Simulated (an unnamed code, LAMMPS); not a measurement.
# How settings change the result for Li+ PF6- in gamma-butyrolactone and ethyl methyl carbonate and vinylene carbonate at 350 K (170 atoms), part 2 of 2

Aim: see how far forces, energy, pressure and gap of Li+ PF6- in gamma-butyrolactone and ethyl methyl carbonate and vinylene carbonate at 350 K (170 atoms) move when the settings change, and what each change costs. A setting counts as converged where the r.m.s. difference of forces stays under 1 % of the r.m.s. force.

unnamed code; Kohn-Sham DFT, PBE+D4, PAW (set soft_2), plane waves.

The cell: 49 C, 35 O, 78 H, 1 P, 6 F and 1 Li. The network of contacts between molecules at the start is that of the classical potential that made the cell. The density was typed from a rule of thumb and may lie off the real one at this temperature. Only the Γ point is sampled in the main run, in a cell whose shortest periodic width is 13 Å.

So far. Step 8 (Cutoff 500 eV): Forces differ from the reference by 4.3 meV/Å r.m.s., 0.38 % of their size, within a tolerance of 1 %; the energy by -3.1 meV/atom. Step 9 (Functional r2SCAN+D4 (500 eV)): Forces differ from the reference by 206 meV/Å r.m.s., 18 % of their size; the pressure by -2.0 GPa and the gap by +0.39 eV. It took 18 s and 11 cycles; the reference's time can't be set against it, since the two runs asked for unlike analyses.

## (11) What the reference run shows

The comparisons rest on this run, so its electronic structure is set out here.

Neighbours are counted within 1.34 Å (H-C), 1.82 Å (C-C), 1.73 Å (C-O), 2.33 Å (O-Li), 2.00 Å (F-P).

Length of the force by element and coordination:

```
element  coordination  atoms  mean length of the force (eV/Å)  spread  least   most
      C           all     49                             2.35    1.33  0.407   6.50
      C             3     19                             2.78    1.67   1.22   6.50
      C             4     30                             2.08   0.964  0.407   4.38
      F           all      6                             1.07   0.303  0.666   1.51
      H           all     78                             1.15   0.724  0.112   4.04
     Li           all      1                            0.343       0  0.343  0.343
      O           all     35                             1.93   0.718  0.483   3.43
      O             1      9                             1.89   0.555   1.27   2.87
      O             2     26                             1.94   0.766  0.483   3.43
      P           all      1                            0.686       0  0.686  0.686
```

Löwdin charges by element and coordination (they lack the spilled electrons, 0.041 e an atom on average):

```
element  coordination  atoms  mean charge (e)  spread   least     most
      C           all     49           0.0335   0.406  -0.483    0.720
      C             3     19            0.463   0.294  0.0194    0.720
      C             4     30           -0.238   0.155  -0.483  -0.0236
      F           all      6           -0.483  0.0069  -0.495   -0.474
      H           all     78            0.205  0.0194   0.163    0.256
     Li           all      1            0.757       0   0.757    0.757
      O           all     35           -0.313  0.0954  -0.467   -0.173
      O             1      9           -0.425  0.0341  -0.462   -0.371
      O             2     26           -0.274  0.0772  -0.467   -0.173
      P           all      1             2.46       0    2.46     2.46
```

Density of states as counts of states in windows of 1 eV (from the Fermi level), total and the larger projections:

| from (eV) | to (eV) | total | O p | C p | H s | F p | C s |
| --- | --- | --- | --- | --- | --- | --- | --- |
| -18 | -15 | 0.0 | 0.0 | 0.0 | 0.0 | 0.0 | 0.0 |
| -15 | -14 | 8.0 | 0.1 | 1.7 | 1.3 | 0.0 | 4.3 |
| -14 | -13 | 17.8 | 3.6 | 1.8 | 2.7 | 0.0 | 8.9 |
| -13 | -12 | 10.3 | 1.8 | 1.4 | 2.0 | 0.0 | 4.7 |
| -12 | -11 | 12.2 | 2.7 | 1.6 | 2.5 | 0.0 | 4.7 |
| -11 | -10 | 12.1 | 4.5 | 3.5 | 1.1 | 0.0 | 2.1 |
| -10 | -9 | 19.5 | 3.7 | 4.3 | 3.7 | 1.2 | 4.9 |
| -9 | -8 | 17.1 | 3.9 | 5.4 | 3.0 | 0.0 | 2.7 |
| -8 | -7 | 31.4 | 10.6 | 13.1 | 3.6 | 0.1 | 1.6 |
| -7 | -6 | 43.8 | 14.4 | 14.4 | 4.8 | 4.5 | 1.1 |
| -6 | -5 | 39.4 | 14.6 | 14.9 | 5.9 | 0.3 | 0.8 |
| -5 | -4 | 61.7 | 22.2 | 20.7 | 6.7 | 8.6 | 0.5 |
| -4 | -3 | 44.5 | 13.9 | 20.0 | 7.3 | 1.7 | 0.3 |
| -3 | -2 | 59.4 | 14.9 | 20.5 | 10.9 | 11.0 | 0.2 |
| -2 | -1 | 43.7 | 27.6 | 5.1 | 4.4 | 6.0 | 0.1 |
| -1 | 0 | 28.0 | 20.8 | 5.2 | 1.4 | 0.0 | 0.2 |
| 0 | 1 | 1.1 | 0.5 | 0.6 | 0.0 | 0.0 | 0.0 |
| 1 | 3 | 0.0 | 0.0 | 0.0 | 0.0 | 0.0 | 0.0 |
| 3 | 4 | 1.2 | 0.4 | 0.5 | 0.0 | 0.0 | 0.1 |
| 4 | 5 | 19.3 | 5.8 | 9.5 | 1.7 | 0.0 | 0.7 |

With fixed occupations the program's Fermi level is the highest filled level; weight inside the gap is the broadening of levels at its edges.

Between -26 and -18 eV lie 82 more states.

Not all projections were asked for or kept, so they needn't add up to the total.

The levels nearest the highest filled one (over half full), pooled over k-points and spins:

```csv
level less the highest filled one (eV),occupation
-0.429,2
-0.362,2
-0.346,2
-0.196,2
-0.0564,2
0,2
4.06,0
4.17,0
4.26,0
4.55,0
4.58,0
4.62,0
```

ELF in the ab plane at fractional z = 0.279, with atoms of C and H and O and F and Li within 0.2 Å of it. It is the smooth field of the valence electrons, not physical close to the nuclei.

Values in units of 1e-1, 13 rows by 16 columns, each cell a mean:
```
0.0 0.1 0.2 0.1 0.2 0.7 0.2 1.9 4.7 4.6 5.1 1.7 2.7 6.4 6.2 1.2
0.1 0.0 0.0 0.0 0.0 0.0 0.1 2.9 6.9 4.4 2.0 0.5 2.4 5.2 3.6 0.9
0.9 0.1 0.0 0.0 0.0 0.0 2.0 6.7 5.8 6.1 3.3 0.2 3.5 5.0 1.6 2.1
4.6 0.3 0.0 0.0 0.0 0.0 4.1 9.9 8.9 4.5 2.1 3.6 0.9 0.6 6.2 7.9
2.1 1.3 0.7 0.7 2.5 1.8 0.4 3.0 1.7 0.3 6.5 9.6 5.3 2.4 2.6 5.8
2.4 5.9 5.1 5.5 9.5 8.3 0.6 0.3 0.1 0.3 3.7 5.7 4.5 3.6 0.3 0.3
7.4 6.7 5.7 5.7 7.1 3.6 2.4 8.4 4.5 0.2 2.8 4.9 1.8 0.3 0.1 0.7
1.8 2.3 2.1 0.7 0.7 1.7 5.4 8.6 6.5 0.8 1.5 2.0 1.4 0.1 1.3 3.3
1.5 0.3 0.6 0.2 0.1 5.4 7.5 4.7 3.9 4.4 5.5 6.8 7.4 2.3 3.1 2.9
0.1 0.0 0.9 3.8 1.8 0.4 1.4 2.2 1.2 4.3 5.0 6.7 6.0 2.2 3.7 0.6
0.2 1.5 2.7 1.7 1.0 0.1 0.3 0.3 0.1 0.6 1.0 1.1 0.6 5.2 7.9 4.3
0.4 6.4 7.0 4.3 0.4 0.2 3.1 2.1 1.4 6.2 7.2 2.8 0.2 2.5 5.0 3.6
0.2 3.6 5.7 1.9 0.3 0.4 1.4 0.8 2.3 7.3 7.4 2.9 3.7 6.8 5.7 2.9
```
Columns run along a (12.5 Å), rows up along b (12.5 Å). Atoms in or near the plane, at fractional coordinates: C at (0.74, 0.58), H at (0.70, 0.65), C at (0.12, 0.51), H at (0.28, 0.55), O at (0.72, 0.31), C at (0.63, 0.30), C at (0.46, 0.36), H at (0.47, 0.44), C at (0.61, 0.96), H at (0.49, 0.74), O at (0.85, 0.99), F at (0.14, 0.10), Li at (0.87, 0.30).

Valence density in the ab plane at fractional z = 0.279, with atoms of C and H and O and F and Li within 0.2 Å of it. It is the smooth field of the valence electrons, not physical close to the nuclei.

Ten steps, logarithmic in the rise over the least value, from '0' (0.00 × 1e0 e/Å³) to '9' (9.52 × 1e0 e/Å³), each cell a mean:
```
00000000000000000124566421125886410
00000000000000001345665420013454210
00000000000000002466543210012232100
00000000000000002466531100012221100
00000000000000013566532000001111100
10000000000000024665421000000011222
21000000000000013543210010000012454
21000000000000001110001233210012344
10000000000000000000001466432111121
00122222232100000000001356654210000
02345544565210000000001346553200000
13566655554200001000001234332100000
23555543322100134310000111110000000
12233321110001256531000000000000111
11111110000013456542122223210000122
10000000000023566643445567642133222
00000000000012345433566789852588410
00000011110000122222455566532365200
00000112210000000001122222110123210
00012321100000000000000000001245431
00247763100000000000111100000245431
00269984110000100002455420000123321
00146753111000000013688631012444321
00012211000000000013577521125886420
```
Columns run along a (12.5 Å), rows up along b (12.5 Å). Atoms in or near the plane, at fractional coordinates: C at (0.74, 0.58), H at (0.70, 0.65), C at (0.12, 0.51), H at (0.28, 0.55), O at (0.72, 0.31), C at (0.63, 0.30), C at (0.46, 0.36), H at (0.47, 0.44), C at (0.61, 0.96), H at (0.49, 0.74), O at (0.85, 0.99), F at (0.14, 0.10), Li at (0.87, 0.30).

Mean Löwdin charges: C +0.03, F -0.48, H +0.21, Li +0.76, O -0.31, P +2.46 e (they miss 1.3 % of the electrons, so they add up to more than the cell's charge). The largest share in the top eV of filled states is O p (74 % of the projected weight), and in the lowest eV of empty states C p (53 % of the projected weight).

## (12) Local order

These statistics describe the geometry on which the runs were made.

Density 1.17 g/cm³, 11.55 Å³ an atom.

g(r), total and by pair (bins of 0.2 Å):

```
r (Å)  total   H-H   H-C   H-O   H-F  H-Li   H-P
 1.00   2.25  0.00  8.55  0.00  0.00  0.00  0.00
 1.20   1.81  0.00  4.98  0.00  0.00  0.00  0.00
 1.40   1.52  0.00  0.00  0.00  0.00  0.00  0.00
 1.60   0.53  0.94  0.00  0.00  0.00  0.00  0.00
 1.80   0.74  3.46  0.00  0.00  0.00  0.00  0.00
 2.00   0.70  0.07  0.88  2.02  0.00  0.00  0.00
 2.20   1.48  0.67  2.50  0.99  0.00  0.00  0.00
 2.40   0.96  1.24  0.21  0.83  0.27  0.00  0.00
 2.60   0.69  1.16  0.45  1.14  1.23  0.00  0.00
 2.80   0.75  1.04  0.57  1.48  1.52  0.00  0.00
 3.00   0.67  1.08  0.59  0.96  0.18  0.00  0.00
 3.20   0.85  0.76  1.09  1.06  0.34  1.99  0.00
 3.40   0.81  0.53  0.94  0.84  0.86  0.00  0.88
 3.60   0.88  0.81  0.88  0.85  1.16  1.54  2.35
 3.80   1.08  0.88  1.12  1.22  0.82  1.41  0.69
 4.00   0.96  0.93  1.04  0.99  1.04  1.27  1.85
 4.20   0.94  0.86  0.72  1.15  1.70  1.14  0.56
 4.40   1.05  0.86  1.15  1.09  0.78  0.00  2.04
 4.60   1.13  1.20  0.94  1.00  1.26  1.86  0.97
 4.80   1.16  1.11  1.15  1.32  1.80  0.90  2.15
 5.00   1.01  1.07  0.97  0.83  1.15  0.81  0.79
 5.20   1.09  1.04  1.23  0.96  0.87  0.37  1.85
 5.40   0.99  0.92  1.08  0.92  0.92  0.68  1.38
 5.60   1.04  0.97  1.16  0.91  1.12  1.26  0.31
 5.80   1.01  1.05  0.94  0.90  0.89  1.49  1.79
 6.00   1.07  1.05  1.09  1.06  1.35  1.41  1.12
 6.20   0.93  0.98  0.85  0.99  0.95  1.05  0.53
```

Bonds by pair of elements; cutoffs follow the first minimum of g(r), held within bounds set by covalent radii, and pairs that aren't listed don't count as bonded:

| pair A-B | cutoff (Å) | bonds | mean length (Å) | spread (Å) | shortest (Å) | B about A | A about B |
| --- | --- | --- | --- | --- | --- | --- | --- |
| H-C | 1.34 | 78 | 1.09 | 0.034 | 1.00 | 1 | 1.59 |
| C-C | 1.82 | 21 | 1.47 | 0.071 | 1.27 | 0.857 | 0.857 |
| C-O | 1.73 | 57 | 1.35 | 0.075 | 1.19 | 1.16 | 1.63 |
| O-Li | 2.33 | 4 | 1.91 | 0.022 | 1.87 | 0.114 | 4 |
| F-P | 2 | 6 | 1.61 | 0.011 | 1.60 | 1 | 6 |

How many atoms have how many bonded neighbours:

```csv
element,mean,1,2,3,4,6
C,3.61,0,0,19,30,0
F,1,6,0,0,0,0
H,1,78,0,0,0,0
Li,4,0,0,0,1,0
O,1.74,9,26,0,0,0
P,6,0,0,0,0,1
```

Rings of the network by King's shortest-path rule, up to 12 atoms, one path for each pair of neighbours; H, halogens, alkali and alkaline-earth atoms are left out, and the last column divides by all other atoms, bonded or not:

| ring size (atoms) | rings | per network atom |
| --- | --- | --- |
| 5 | 7 | 0.082 |

With the cutoffs above, 61 % of C atoms have 4, all F atoms have 1, all H atoms have 1 and all Li atoms have 4 bonded neighbours. All rings counted have 5 atoms.

A closer look about C151, which bears the longest force: 8 atoms, nearest first, numbered in the order of the input, with positions taken from that point.

| atom | x | y | z | distance (Å) | bonds | Löwdin charge (e) | Fx | Fy | Fz (eV/Å) |
| --- | --- | --- | --- | --- | --- | --- | --- | --- | --- |
| C151 | 0.00 | 0.00 | 0.00 | 0.00 | 3 | 0.04 | 5.70 | 2.75 | -1.49 |
| H154 | 1.00 | 0.22 | -0.44 | 1.11 | 1 | 0.24 | -0.90 | 0.09 | 0.47 |
| C150 | -0.94 | -0.67 | -0.52 | 1.27 | 3 | 0.04 | -1.90 | -2.35 | -3.65 |
| O152 | -0.28 | 0.45 | 1.25 | 1.36 | 2 | -0.18 | -1.79 | -2.13 | 0.55 |
| C148 | -1.43 | -0.30 | 1.47 | 2.07 | 3 | 0.70 | -3.75 | 0.43 | 4.65 |
| O149 | -1.95 | -0.90 | 0.32 | 2.17 | 2 | -0.18 | 0.26 | 1.13 | 2.98 |
| H153 | -1.15 | -1.10 | -1.48 | 2.17 | 1 | 0.24 | 0.61 | -0.19 | -0.84 |
| O147 | -2.04 | -0.36 | 2.56 | 3.29 | 2 | -0.41 | 1.84 | 0.39 | -2.86 |

The column of bonds counts only the pairs H-C within 1.34 Å, C-C within 1.82 Å, C-O within 1.73 Å, O-Li within 2.33 Å, F-P within 2.00 Å; other neighbours, such as metal atoms beside each other in a compound, aren't counted, and periodic images can show an atom twice.

## (13) What came out

```
free energy per atom                             : -230.5866 eV/atom
pressure                                         : 1.762 GPa
r.m.s. force component                           : 1.137 eV/Å
gap (highest filled to lowest empty level) : 4.057 eV
wall time of the 7 DFT runs                      : 2.5 min
```

**Reading.** Tightening the reference moves its forces by 0.38 % with a cutoff of 500 eV and 0.038 % with the k-mesh 2×2×2, within the tolerance. Functional BLYP+D4 (12 %) is in doubt, since the dispersion model switches parameters near this geometry. Among the changes of functional, dispersion, potentials or spin set against this reference that can be judged, functional r2SCAN+D4 (500 eV) moves the forces most, by 206 meV/Å r.m.s. (18 %). Left aside here: functional BLYP+D4 (139 meV/Å).

Between filled and empty levels lie 4.06 eV (at Γ alone); a semilocal functional tends to put such gaps too low. In a disordered cell it changes from sample to sample and from frame to frame. With the cutoffs above, 61 % of C atoms have 4, all F atoms have 1, all H atoms have 1 and all Li atoms have 4 bonded neighbours.

What to keep in mind: The force components of 1.1 eV/Å r.m.s. hold both thermal displacement and the mismatch between the potential that made the cell and DFT, above all in bond lengths inside molecules. The pressure of 1.8 GPa is that of one thermal frame, in which the classical model's bond lengths enter as well as the volume, without the kinetic term and with the strain of bonds inside molecules.

Wall times in the study that this comes from, which may hold more runs than are used here (LiPH78C49O35F6, 170 atoms), on shared hosts:

| program | run | level | k-mesh | cutoff | hardware | wall time |
| --- | --- | --- | --- | --- | --- | --- |
| unnamed code | SCF and DOS | PBE+D4 | 1×1×1 | 420 eV | 8 threads of AMD EPYC 9R45 (Zen 5) | 9.2 s |
| unnamed code | SCF and DOS | PBE+D4 | 2×2×2 | 420 eV | 8 threads of AMD EPYC 9R45 (Zen 5) | 71 s |
| unnamed code | SCF and DOS | PBE+D4 | 1×1×1 | 1050 eV | 8 threads of AMD EPYC 9R45 (Zen 5) | 28 s |
| unnamed code | SCF and DOS | PBE | 1×1×1 | 420 eV | 8 threads of AMD EPYC 9R45 (Zen 5) | 7.2 s |
| unnamed code | SCF and DOS | BLYP+D4 | 1×1×1 | 420 eV | 8 threads of AMD EPYC 9R45 (Zen 5) | 8.3 s |
| unnamed code | SCF and DOS | PBE+D4 | 1×1×1 | 500 eV | 8 threads of AMD EPYC 9R45 (Zen 5) | 9.5 s |
| unnamed code | SCF and DOS | r2SCAN+D4 | 1×1×1 | 500 eV | 8 threads of AMD EPYC 9R45 (Zen 5) | 18 s |

[Logs are printed without paths, hosts, clocks, repeated set-up lines and the standing remarks that a program may print on its own settings, such as how far it seeks lower states.]

[Hosts, paths, dates, database ids (printed as entryN), source tags and the programs' standing remarks are cut or masked in the printed files.]
